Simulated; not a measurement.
Computed results, one entry a study.

**Simulated STM of Fe monolayer on Rh(100), started antiferromagnetic**

The cell holds 10 atoms: 8 Rh and 2 Fe. Its edges and angles: a = 3.800 Å, b = 3.800 Å, c = 24.520 Å, α = 90.0°, β = 90.0°, γ = 90.0°. Vacuum lies along c.

```xyz
10
Lattice="3.8000 0.0000 0.0000 0.0000 3.8000 0.0000 0.0000 0.0000 24.5197" Properties=species:S:1:pos:R:3
Rh    0.0000    0.0000    8.5000
Rh    1.9000    1.9000    8.5000
Rh    0.0000    1.9000   10.4000
Rh    1.9000    0.0000   10.4000
Rh    0.0000    0.0000   12.3098
Rh    1.9000    1.9000   12.3098
Rh    0.0000    1.9000   14.3226
Rh    1.9000    0.0000   14.3226
Fe    0.0000    0.0000   15.9869
Fe    1.9000    1.9000   15.9869
```

- method: plane-wave DFT, PBE, built-in PAW; Tersoff-Hamann images (and 1 further level or step)
- program: unnamed code
- settings of one run: cutoff 420 eV, 16×16×1 k-mesh, Fermi-Dirac occupations, smearing width 0.05 eV, collinear spin, surface Fe monolayer on Rh(100), started antiferromagnetic, biases (-0.1, -0.5, -1, 0.1, 0.5, 1) V, heights (3.5) Å, PAW set soft 2, starting moments 0 0 0 0 0 0 0 0 3 -3 μB
- cost: 4 runs, 7.6 min in all on 4 threads of Arm Neoverse V1, shared host (the runs of this entry)
- notes: The run is spin-polarised, with a total moment of 0.00 μB a cell (absolute 6.66). The program’s warnings: xc potential rough in thin density. Windows of 0.1 eV or less hold few states of the mesh, so their images are sensitive to sampling. The in-plane cell was held at the value typed in, not relaxed. Spin-orbit coupling is left out, which matters for the bands of elements this heavy.
- work function: 4.43 eV
- filled states, sample bias -0.1 V, setpoint the mean density at 3.5 Å: corrugation 0.039 Å, highest over Fe
- filled states, sample bias -0.5 V, setpoint the mean density at 3.5 Å: corrugation 0.042 Å, highest over Fe
- filled states, sample bias -1 V, setpoint the mean density at 3.5 Å: corrugation 0.031 Å, highest over Fe
- empty states, sample bias +0.1 V, setpoint the mean density at 3.5 Å: corrugation 0.025 Å, highest over Fe
- empty states, sample bias +0.5 V, setpoint the mean density at 3.5 Å: corrugation 0.028 Å, highest over Fe
- empty states, sample bias +1 V, setpoint the mean density at 3.5 Å: corrugation 0.048 Å, highest over Fe

The bright spots lie over Fe in the filled states and over Fe in the empty states, with corrugations from 0.025 to 0.048 Å. Between 3 and 5 Å the density falls as exp(−2κz) with κ from 1.00 to 1.18 Å⁻¹, so the current drops by a factor of 7.5 to 11 per ångström.

[Logs are printed without paths, hosts, clocks, repeated set-up lines and the standing remarks that a program may print on its own settings, such as how far it seeks lower states.]

[Hosts, paths, dates, database ids (printed as entryN), source tags and the programs' standing remarks are cut or masked in the printed files.]
